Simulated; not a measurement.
**Bands by layer and vacuum level of the (111) face of fcc Cu (5-atom slab)**

The cell holds 5 atoms: 5 Cu. Cell: a = 2.556 Å, b = 2.556 Å, c = 22.348 Å, α = 90.0°, β = 90.0°, γ = 60.0°. It derives from Cu. How the cell was made: stoichiometric; both faces alike; layers: 5.; then relaxed. Regions: L1, 1 atom (1 Cu); L2, 1 atom (1 Cu); L3, 1 atom (1 Cu); rest, 2 atoms (2 Cu). Vacuum lies along c.

```
method                                                                        : DFT, PBEsol, plane-wave PAW, scalar-relativistic; PAW set soft_1
program                                                                       : unnamed code
settings of one run                                                           : cutoff 420 eV, 18×18×1 k-mesh, Fermi-Dirac occupations, smearing width 0.05 eV, photon energies (21.2, 40.8, 400, 1486.7, 8047.8) eV, gaussian fwhm 0.45 eV, lorentzian fwhm at zero 0.1 eV, sample temperature 77 K, light unpolarised, analyser angle 90 deg from the beam (unpolarised) or the polarisation (linear), emission gaussian fwhm 0.5 eV, DOS method Gaussian, spectral half width 0.08 eV, supercell matrix ([1, 0, 0], [0, 1, 0], [0, 0, 1]), paw, PAW set soft 1
cost                                                                          : 2 runs, 19 s in all on 4 threads of Arm Neoverse V1, shared host (the runs of this entry)
notes                                                                         : The program’s warnings: xc potential rough in thin density. Papers on this face give 4.7 to 4.95 eV, so a single measurement carries that much doubt.
work function                                                                 : 4.84 eV
states held at the top                                                        : -1.38 eV at M (49 % on each face); -1.39 eV at M (50 % on each face); -1.66 eV at M (49 % on each face); -1.71 eV at Γ (49 % on each face)
Cu 3d centre of the filled part above −10 eV, from the plotted curve, layer 1 : -2.63 eV
Cu 3d centre of the filled part above −10 eV, from the plotted curve, layer 3 : -2.98 eV
```

The Fermi level of the (111) face of fcc Cu (5-atom slab) lies 4.84 eV below the vacuum. 13 levels of weight over 0.3 between −3.0 and 3.0 eV at the labelled points keep to the outer layers (over 36 % in the top region, under 6 % in the middle), as surface states do (in so thin a slab a quantum-well level with a node in the middle can look the same); of these the nearest to the zero is at -1.38 eV (M).

[Logs are printed without paths, hosts, clocks, repeated set-up lines and the standing remarks that a program may print on its own settings, such as how far it seeks lower states.]

[Hosts, paths, dates, database ids (printed as entryN), source tags and the programs' standing remarks are cut or masked in the printed files.]

[Maps of the electrostatic potential energy from the program leave out the sawtooth potential of an applied field or a dipole correction, so their vacuum need not be flat; work functions include it.]
